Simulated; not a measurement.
Records of electronic-structure calculations.

## AlN/GaN superlattice along [0001] (80 atoms): cost and accuracy of settings

The cell holds 80 atoms: 32 Al, 40 N and 8 Ga. Its edges and angles: a = 6.224 Å, b = 6.224 Å, c = 25.177 Å, α = 90.0°, β = 90.0°, γ = 120.0°. It derives from AlN and GaN. wurtzite lattice with in-plane constant 3.112 A; 4 periods of AlN and 1 of GaN along [0001], 2 x 2 in-plane cells; the two parts stretched along z by 1.0 and 1.0536; no plane holds both Al and Ga; every coordinate displaced by a Gaussian of 0.02 A. Regions: AlN, 64 atoms (32 Al and 32 N); GaN, 16 atoms (8 Ga and 8 N). The structure's axis is c.

* method: Kohn-Sham DFT, PBE, PAW (set soft_2), plane waves (and 2 further levels or steps)
* program: unnamed code
* settings of one run: cutoff 420 eV, 3×3×1 k-mesh, Gaussian occupations, smearing width 0.025 eV, threads 4, repeats 1×1×1
* cost: 7 runs, 20 min in all on 4 threads of Arm Neoverse V2, shared host (the runs of this entry)
* notes: At 80 atoms the run with support functions high takes roughly 5.4 times the time of plane waves (whose run also made extra analyses, so the like-for-like ratio is larger), in 21 SCF cycles against 10. The highest filled and lowest empty levels differ by 2.92 eV (on the run’s k-points); a semilocal functional tends to put such gaps too low. The geometry was built by rule, was displaced at random and isn’t relaxed at this level: its force components are 0.59 eV/Å r.m.s. The host structure and its lattice constant were typed by rule, without a check against the phase diagram.
* free energy per atom: -786.4629 eV/atom
* density: 3.896 g/cm³
* pressure: 6.441 GPa
* r.m.s. force component: 0.5933 eV/Å
* spacing of highest filled and lowest empty level: 2.92 eV
* wall time of the 6 DFT runs: 20 min

Tightening the reference moves its forces by 0.056 % with a cutoff of 600 eV and 0.12 % with the k-mesh 4×4×2, within the tolerance. Of the other numerical variants, scf.mixing.algorithm = "broyden" and scf.mixing.beta = 0.1 (0.0043 %) and support functions high (0.049 %) stay within 1 % of the reference. The change to rPW86 exchange with PBE correlation+rVV10 moves the forces by 32 meV/Å r.m.s. (5.3 %).

[Hosts, paths, dates, database ids (printed as entryN), source tags and the programs' standing remarks are cut or masked in the printed files.]
